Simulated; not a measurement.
# CCH3 on Al(100), bridge start, 2x2 cell: photoemission fingerprints

What would XPS and UPS show for CCH3 on Al(100), bridge start, 2x2 cell?

Main program and level: unnamed code; DFT, PBE, plane-wave PAW, default files, scalar-relativistic.

Most raw output is cut from this account.

**1. Starting point**

The cell holds 5 atoms: 5 Al. Cell: a = 2.857 Å, b = 2.857 Å, c = 23.080 Å, α = 90.0°, β = 90.0°, γ = 90.0°. It derives from Al. Vacuum lies along c.

**2. The clean face**

The clean face is the reference for what the added atoms change.

input.yaml reads:

```yaml
crystal:
  lattice:
    - [2.856711396, 0.0, 0.0]
    - [0.0, 2.856711396, 0.0]
    - [0.0, 0.0, 23.08]
  atoms:
    - { symbol: Al, position: [0.0, 0.0, 0.675043328] }
    - { symbol: Al, position: [0.5, 0.5, 0.587521664] }
    - { symbol: Al, position: [0.0, 0.0, 0.5] }
    - { symbol: Al, position: [0.5, 0.5, 0.412478336] }
    - { symbol: Al, position: [0.0, 0.0, 0.324956672] }
kpoints:
  mp_grid: { grid: [14, 14, 1] }
scf:
  occupations: { method: fermi_dirac, width: 0.05 }
  n_extra_bands: 12
hamiltonian:
  xc: pbe
  pseudopotentials: { kind: paw }
output:
  forces: true
  write_potential: true
  volumetric_format: []
  dos:
    projected: true
    de: 0.05
    e_range: [-30, 12]
    method: { smearing: { sigma: 0.1, scheme: gaussian } }
efield:
  axis: 3
  dipole_correction: true
relax:
  f_tol: 0.03
  max_steps: 50
  constraints: [{ sites: [2, 3, 4] }]
```

The run is started by

```console
> dft run input.yaml --threads 4 --pin off --max-ram 12288MiB --backend cpu --events-out ev --progress --plain --runs-dir out
```

Wall time 6.4 s (4 threads of Arm Neoverse V1, shared host); peak memory 0.47 GiB.

Step by step:

```tsv
step	energy less that of the first step (eV)	largest force component (eV/Å)
1	0.0000	0.0774
2	-0.0022	0.0218
```

The run keeps the 8 symmetry operations that it works with, so distortions that break them were not tested.

The atoms that moved most (Å):

```tsv
atom	dx	dy	dz	length
Al1	0.000	0.000	0.063	0.063
Al2	0.000	0.000	0.029	0.029
```

The relaxed structure:

```xyz
5
Lattice="2.8567 0.0000 0.0000 0.0000 2.8567 0.0000 0.0000 0.0000 23.0800" Properties=species:S:1:pos:R:3
Al    0.0000    0.0000   15.6435
Al    1.4284    1.4284   13.5886
Al    0.0000    0.0000   11.5400
Al    1.4284    1.4284    9.5200
Al    0.0000    0.0000    7.5000
```

Numbers from this step:

```
free energy                                    : -2686.5655 eV
energy at zero smearing                        : -2686.5530 eV
smearing term TS                               : 0.02504 eV
Fermi energy                                   : 1.122 eV
symmetry operations                            : 8
zero of energy                                 : Fermi level
share of occupied states in no projected shell : 0.015 of the occupied states in the window
DOS at the Fermi level                         : 3.269 states/eV/cell
work function, upper face                      : 4.274 eV
work function, lower face                      : 4.288 eV
```

Maxima picked by a test of local sharpness, so broad peaks and shoulders can be missing; peaks within 0.45 eV of a curve's cut are left out. Valence peaks, by row, the first 40 of 44 rows:

```tsv
photon energy (eV)	binding energy (eV)	height (% of the maximum within 13 eV)	main shell	its share (%)
21.2	7.4	50.78	Al 3s	82.99
21.2	6.05	67.13	Al 3s	82.75
21.2	5	72.58	Al 3s	82.51
21.2	3.85	86.3	Al 3s	83.31
21.2	3.2	87.97	Al 3s	81.3
21.2	2.5	92.34	Al 3s	80.92
21.2	1.8	100	Al 3s	76.99
21.2	0.95	96.34	Al 3s	76.84
21.2	0.7	97.53	Al 3s	77.68
40.8	7.4	41.82	Al 3s	58.88
40.8	6.05	57.05	Al 3s	59.44
40.8	5.05	62.47	Al 3s	58.51
40.8	3.8	76.03	Al 3s	58.1
40.8	3.2	79.04	Al 3s	55.04
40.8	2.5	85.95	Al 3s	54.41
40.8	1.8	100	Al 3p	52.04
40.8	0.95	96.08	Al 3p	54.01
40.8	0.65	97.54	Al 3p	54.42
400	7.4	47.57	Al 3s	66.35
400	6.05	62.99	Al 3s	65.94
400	5	68.28	Al 3s	65.59
400	3.85	80.34	Al 3s	66.9
400	3.2	83.89	Al 3s	63.76
400	2.5	88.36	Al 3s	63.18
400	1.8	100	Al 3s	57.53
400	0.95	96.54	Al 3s	57.39
400	0.65	96.83	Al 3s	57.87
1487	7.4	53.06	Al 3s	88.38
1487	6.05	69.3	Al 3s	88.08
1487	5	74.8	Al 3s	87.97
1487	3.85	88.7	Al 3s	88.72
1487	3.2	90.14	Al 3s	87.24
1487	2.5	93.63	Al 3s	86.96
1487	1.8	100	Al 3s	84.12
1487	0.95	97.21	Al 3s	84.29
1487	0.7	98.47	Al 3s	85.01
5950	7.4	55.41	Al 3s	97.47
5950	6.05	71.93	Al 3s	97.39
5950	5	77.55	Al 3s	97.36
5950	3.85	92.44	Al 3s	97.55
```

The planar mean, electrostatic potential oscillates, so the rows of the table below give means over windows of 2.02 Å about each position, cut where the curve ends. Its maxima inside the range that stand out by 2 % of the span (Å: eV): 8.5: -2.07, 10.5: -2.07, 12.5: -1.86, 14.6: -1.86. Its minima: 7.5: -5.87, 9.5: -6.07, 11.5: -6.08, 13.6: -6.05, 15.6: -5.87.

From the Fermi level. Planar mean, electrostatic potential against z; means over each step:

```tsv
z (Å)	planar mean, electrostatic potential (eV)
1.01	4.29
3.03	4.29
5.05	4.03
7.07	-3.08
9.09	-4.63
11.11	-4.64
13.13	-4.53
15.15	-4.38
17.17	2.00
19.19	4.26
21.21	4.27
```

The spectra weight each projected shell by its atomic cross section (Dirac–Hartree–Slater) and angular factor, for linear light with the analyser at 10° from the polarisation. Broadening, on top of any smearing of the DOS itself: a Gaussian of 0.2 eV and a Lorentzian of 0.1 eV plus 0.08 times the binding energy (full widths), Fermi edge at 300 K. Each atom is damped by exp[−depth/(λ cos θ)], θ = 60° from the normal, λ from the universal curve. Curves are cut 10 eV under the photon energy, above any shell that the free atom's threshold puts out of reach, or at the lower edge of the window: 11.2 eV at 21.2 eV, 12.5 eV at 40.8 eV, 12.5 eV at 400 eV, 12.5 eV at 1486.7 eV and 12.5 eV at 5950 eV. Dipole terms alone, which is rough above 3 keV; no background, satellites or final-state effects.

Share of each shell in the spectrum's area (%), by photon energy:

```tsv
shell	21.2 eV	40.8 eV	400 eV	1486.7 eV	5950 eV
Al 3s	81.2	54.4	63.6	87.2	97.2
Al 3p	18.8	45.6	36.4	12.8	2.8
```

At the Fermi level the DOS is 3.27 states/eV a cell, and on the broadened curves Al 3p holds 72 % of the total there.

**3. Relaxing the atoms**

System of this step: Al20H3C2. The cell holds 25 atoms: 3 H, 2 C and 20 Al. Cell: a = 5.713 Å, b = 5.713 Å, c = 26.410 Å, α = 90.0°, β = 90.0°, γ = 90.0°. It derives from Al. How the cell was made: adsorbate; added: CCH3; site: bridge; coverage 0.25 monolayer; cell: 2x2; on one face. Regions: ad, 5 atoms (3 H and 2 C); L1, 4 atoms (4 Al); L2, 4 atoms (4 Al); L3, 4 atoms (4 Al); rest, 8 atoms (8 Al). Vacuum lies along c.

Levels and vacuum steps follow bond lengths, so the atoms are relaxed first. 12 atoms are held to stand for the bulk. A dipole correction cancels the field between unlike faces.

input.yaml reads:

```yaml
crystal:
  lattice:
    - [5.713422792, 0.0, 0.0]
    - [0.0, 5.713422792, 0.0]
    - [0.0, 0.0, 26.41]
  atoms:
    - { symbol: H, position: [0.431961828, 0.0, 0.71601666] }
    - { symbol: H, position: [0.161823897, 0.155773524, 0.71601666] }
    - { symbol: H, position: [0.16203815, 0.844226476, 0.71601666] }
    - { symbol: C, position: [0.250880175, 0.0, 0.701628171] }
    - { symbol: C, position: [0.252115678, 0.0, 0.644831503] }
    - { symbol: Al, position: [0.0, 0.0, 0.589928058] }
    - { symbol: Al, position: [0.5, 0.0, 0.589928058] }
    - { symbol: Al, position: [0.0, 0.5, 0.589928058] }
[... 13 atom lines left out ...]
    - { symbol: Al, position: [0.0, 0.0, 0.28398334] }
    - { symbol: Al, position: [0.5, 0.0, 0.28398334] }
    - { symbol: Al, position: [0.0, 0.5, 0.28398334] }
    - { symbol: Al, position: [0.5, 0.5, 0.28398334] }
kpoints:
  mp_grid: { grid: [6, 6, 1] }
scf:
  occupations: { method: fermi_dirac, width: 0.05 }
  n_extra_bands: 19
hamiltonian:
  xc: pbe
  pseudopotentials: { kind: paw }
output:
  forces: true
  write_potential: true
  volumetric_format: []
efield:
  axis: 3
  dipole_correction: true
relax:
  f_tol: 0.03
  max_steps: 45
  constraints: [{ sites: [13, 14, 15, 16, 17, 18, 19, 20, 21, 22, 23, 24] }]
```

The job ended after 86 s (4 threads; peak memory 1.7 GiB; 5.6 min of CPU time).

The steps of the relaxation:

```tsv
step	energy less that of the first step (eV)	largest force component (eV/Å)
1	0.0000	1.4369
2	-0.1247	0.6533
3	-0.1504	0.0508
4	-0.1514	0.0207
```

The atoms that moved most (Å):

```tsv
atom	dx	dy	dz	length
C4	0.023	0.000	-0.143	0.145
C5	0.022	0.000	-0.140	0.142
H3	-0.004	0.011	-0.125	0.126
H2	-0.003	-0.011	-0.125	0.125
H1	-0.004	0.000	-0.080	0.080
Al7	0.072	0.000	0.033	0.079
Al9	-0.035	0.000	0.054	0.064
Al6	-0.027	0.000	0.044	0.052
```

This step gave:

- free energy: -11294.9140 eV
- energy at zero smearing: -11294.8796 eV
- smearing term TS: 0.06883 eV
- Fermi energy: 0.8550 eV
- symmetry operations: 1
- work function, upper face: 3.785 eV

The relaxation ends 6.1 meV an atom lower, with a largest force component of 0.021 eV/Å on the free atoms. Between step 2 and this run (25 atoms) the value for the work function, upper face moves from 4.27 eV to 3.79 eV (-11 %).

**4. Layer-resolved bands, DOS and potential**

This is the main run. States are solved along the surface zone's path and weighed by where they lie along the normal, since photoemission sees the top layers. The cell holds 4 small cells, so the bands are unfolded.

input.yaml reads:

```yaml
crystal:
  lattice:
    - [5.713422792, 0.0, 0.0]
    - [0.0, 5.713422792, 0.0]
    - [0.0, 0.0, 26.41]
  atoms:
    - { symbol: H, position: [0.4313132735, 6.66458e-05, 0.7129956085] }
    - { symbol: H, position: [0.161244437, 0.1538010176, 0.7112858519] }
    - { symbol: H, position: [0.1613463524, 0.8461516256, 0.7112844604] }
    - { symbol: C, position: [0.2549847509, 9.8353e-06, 0.6962118095] }
    - { symbol: C, position: [0.2559396974, 9.327e-06, 0.6395145109] }
    - { symbol: Al, position: [-0.0047313154, 9.456e-07, 0.5916026428] }
    - { symbol: Al, position: [0.5126220683, -1.3963e-06, 0.5911760612] }
    - { symbol: Al, position: [-0.0025370977, 0.49999954, 0.5912907773] }
[... 13 atom lines left out ...]
    - { symbol: Al, position: [0.0, 0.0, 0.28398334] }
    - { symbol: Al, position: [0.5, 0.0, 0.28398334] }
    - { symbol: Al, position: [0.0, 0.5, 0.28398334] }
    - { symbol: Al, position: [0.5, 0.5, 0.28398334] }
kpoints:
  mp_grid: { grid: [8, 8, 1] }
scf:
  occupations: { method: fermi_dirac, width: 0.05 }
  n_extra_bands: 25
hamiltonian:
  xc: pbe
  pseudopotentials: { kind: paw }
output:
  forces: true
  write_potential: true
  volumetric_format: []
  efg: { contact_densities: true }
  dos:
    projected:
      site_lists:
        adsorbate: [0, 1, 2, 3, 4]
        layer_1: [5, 6, 7, 8]
        layer_2: [9, 10, 11, 12]
        layer_3: [13, 14, 15, 16]
        other_layers: [17, 18, 19, 20, 21, 22, 23, 24]
    de: 0.05
    e_range: [-30, 12]
    method: { smearing: { sigma: 0.15, scheme: gaussian } }
  eigenstates:
    kpoints:
      - [0.0, 0.0, 0.0]
      - [-0.07142857, -0.07142857, 0.0]
      - [-0.14285714, -0.14285714, 0.0]
      - [-0.21428571, -0.21428571, 0.0]
      - [-0.28571429, -0.28571429, 0.0]
      - [-0.35714286, -0.35714286, 0.0]
      # [... 24 more points ...]
      - [0.0, -0.2, 0.0]
      - [0.0, -0.1, 0.0]
    e_range: [-8.0, 4.0]
    unfold:
      supercell_matrix: [[2, 0, 0], [0, 2, 0], [0, 0, 1]]
      layers:
        axis: 3
        edges: [0.132526, 0.382619, 0.401232, 0.595747, 0.615738, 0.864451]
efield:
  axis: 3
  dipole_correction: true
```

It took 2.6 min on 4 threads; peak memory 2.7 GiB; 10 min of CPU time.

Numbers from this step:

```
free energy                                    : -11294.9618 eV
energy at zero smearing                        : -11294.9301 eV
smearing term TS                               : 0.06342 eV
Fermi energy                                   : 0.8727 eV
share of occupied states in no projected shell : 0.0141 of the occupied states in the window
DOS at the Fermi level                         : 7.856 states/eV/cell
work function, upper face                      : 3.788 eV
work function, lower face                      : 4.285 eV
```

A(k,E), total over k along the path and E. Zero: Fermi level.

Values in eV⁻¹, 12 rows by 16 columns, each cell a mean:
```
2.04 1.75 1.00 1.60 1.93 1.97 1.39 1.79 1.07 0.87 0.80 0.41 0.70 2.10 2.30 2.16
1.45 2.21 1.57 1.55 1.77 0.68 0.37 0.60 1.19 0.90 0.67 1.16 1.06 1.62 2.44 1.41
2.69 1.99 1.64 1.86 1.55 0.89 0.78 0.96 1.24 0.65 0.80 0.88 0.99 0.99 2.20 2.69
2.09 2.09 2.25 1.75 0.58 0.23 0.27 0.23 0.86 0.92 1.02 1.05 0.84 0.71 2.16 2.23
3.26 2.16 1.94 1.39 0.50 0.17 0.17 0.21 0.73 1.20 0.91 0.57 0.73 1.12 1.22 3.33
2.91 1.94 1.42 0.68 0.62 0.66 0.49 0.59 0.79 1.23 1.02 1.07 1.12 1.05 1.36 2.54
2.09 1.44 0.71 0.54 0.53 0.45 0.55 0.50 0.46 1.31 0.97 1.15 0.97 1.21 1.47 2.23
0.79 0.89 0.65 0.40 0.54 0.63 0.53 0.60 0.61 0.72 1.42 0.89 1.40 1.36 1.90 0.88
0.27 1.00 0.59 0.61 0.30 0.37 0.51 0.41 0.29 0.64 1.39 1.43 1.18 1.93 1.40 0.21
0.21 0.78 0.85 0.58 0.76 0.34 0.26 0.29 0.69 0.57 1.28 1.92 2.08 1.74 0.36 0.20
0.52 0.70 1.25 1.06 0.66 1.01 1.05 1.04 0.71 0.97 1.24 2.39 1.86 0.68 0.53 0.52
0.06 0.10 0.76 0.73 0.77 0.23 0.10 0.17 0.68 0.67 0.96 0.22 0.16 0.12 0.08 0.06
```
Columns: k along the path (Å⁻¹) from 0 to 3.75; rows upwards: E (eV) from -7.7 to 3.60.

A(k,E), top over k along the path and E. Zero: Fermi level.

Values in eV⁻¹, 12 rows by 16 columns, each cell a mean:
```
0.22 0.14 0.10 0.17 0.24 0.59 0.63 0.61 0.34 0.17 0.14 0.10 0.15 0.16 0.17 0.24
0.16 0.15 0.13 0.09 0.17 0.13 0.21 0.14 0.16 0.13 0.11 0.19 0.15 0.14 0.19 0.17
0.19 0.18 0.14 0.13 0.14 0.19 0.18 0.19 0.11 0.08 0.14 0.12 0.12 0.15 0.16 0.18
0.16 0.18 0.19 0.16 0.09 0.09 0.08 0.07 0.11 0.12 0.12 0.14 0.15 0.14 0.17 0.17
0.19 0.17 0.17 0.14 0.13 0.07 0.08 0.10 0.11 0.14 0.11 0.10 0.11 0.14 0.16 0.18
0.19 0.15 0.12 0.11 0.12 0.16 0.13 0.14 0.15 0.11 0.14 0.11 0.12 0.14 0.14 0.19
0.11 0.12 0.12 0.14 0.11 0.08 0.11 0.10 0.08 0.16 0.13 0.19 0.16 0.13 0.15 0.12
0.07 0.09 0.09 0.07 0.10 0.11 0.09 0.10 0.12 0.08 0.15 0.08 0.13 0.13 0.09 0.06
0.08 0.09 0.09 0.10 0.08 0.09 0.11 0.10 0.07 0.10 0.11 0.15 0.11 0.10 0.09 0.08
0.14 0.15 0.16 0.14 0.16 0.12 0.12 0.12 0.16 0.15 0.15 0.16 0.16 0.16 0.14 0.14
0.48 0.47 0.44 0.43 0.37 0.36 0.34 0.35 0.36 0.41 0.47 0.49 0.48 0.46 0.47 0.48
0.04 0.05 0.07 0.08 0.08 0.05 0.03 0.04 0.07 0.08 0.06 0.04 0.05 0.06 0.05 0.04
```
Columns: k along the path (Å⁻¹) from 0 to 3.75; rows upwards: E (eV) from -7.7 to 3.60.

A(k,E), middle over k along the path and E. Zero: Fermi level.

Ten even steps from '_' (0.01 eV⁻¹) to '@' (2.66 eV⁻¹), each cell a mean:
```
++----::::__..==__--==::--______::..__..__....____________**--++::==++
..::::--....--::--==::..________--..........__________....::==--==::..
..::::==----....==--::::__________::....::______......__....**----::..
--::++++::....==::----____________--::::..______............--++::::--
++====::::::==::--::::....______..::::::______....__..__......++--++++
----==..::==----::--______......____..____....__..............==++----
::------==--==----__________________--..::__..........____..__::##--::
##**++--::----::::____________________::........________....::::==++##
++**--====--::--______________________::........____............::@@++
##++====::::--________________________::::::......::....::......----##
**----::==::..________..________....__................::......--::::**
======--::..____________________________--::..__............::::::====
==--....__..____________________________..::..............--::..==++==
__--::..__..______________________________--::::......::--::..====::__
____..__::__..______________..__..________..::__----==--....==--==____
____--::__..__..__________________________..--::::::......==--++______
______..__..____..______________________..__..--......--==--++________
______--::__..____..__________________..____..--======--==++__________
________....__..____....________......____......::--==**--____________
________::..__....______..........______....__::**++--..______________
__________::::__....__________________....__::::______________________
__________....::__..::______________::..__......______________________
```
Columns: k along the path (Å⁻¹) from 0 to 3.75; rows upwards: E (eV) from -7.7 to 3.60.

A(k,E), bottom over k along the path and E. Zero: Fermi level.

Ten even steps from '_' (0.01 eV⁻¹) to '@' (1.37 eV⁻¹), each cell a mean:
```
%%++++==::..::**..==****==::::::==--::..__----....______..##**##==**%%
::--++++..::++--++++::::::::::::==::::..::--::::__....----==@@****--::
--====##++++::::**--==::__________--::::--....::====--::::::####++==--
====%%##==::::**--**==..__________--==--::__....::------====++%%======
%%##**======**--==--------......::====::......----::--::::::::++**%%%%
==**==--==##======--____..::--::..__::..__::::::--======--::::==%%++==
++**++++##++++++--__________________::::--..----==::::........::%%**++
@@%%##======**==::____________________--::::--::........::::----==**@@
**##--==++++--==....__________________------::::....::....::::::::@@**
##++++**==----..::::::______________..--++----..::--::::----::..====##
@@++==--==::..........::........::::..::--::::::::::::--::::..==--==@@
==++++--::..__....::......::::::........--==--..::::::::....--::--**==
==--..::....__..........________....__::..--::::--::::..::==--::**++==
__::--::__....__......::............::..__::--==......::==::::##==::__
____::..::__::______....::::::::::....____..==..====++==::--**----____
____::--....__::..______....__..________....--==----::::--**--==______
______::..::____::______________________::....==::::--++##--==________
______::--__::____::..______________..::..__::--######======__________
________..::....____::::..______..::::____....::----==++::____________
________::::..::..______::::::::..______..::..--====::..______________
__________::--__::..__________________..::__--::______________________
____________..--__..::..__________..::..__--....______________________
```
Columns: k along the path (Å⁻¹) from 0 to 3.75; rows upwards: E (eV) from -7.7 to 3.60.

[end of part 1 of 3]

[Logs are printed without paths, hosts, clocks, repeated set-up lines and the standing remarks that a program may print on its own settings, such as how far it seeks lower states.]

[Hosts, paths, dates, database ids (printed as entryN), source tags and the programs' standing remarks are cut or masked in the printed files.]

[Maps of the electrostatic potential energy from the program leave out the sawtooth potential of an applied field or a dipole correction, so their vacuum need not be flat; work functions include it.]
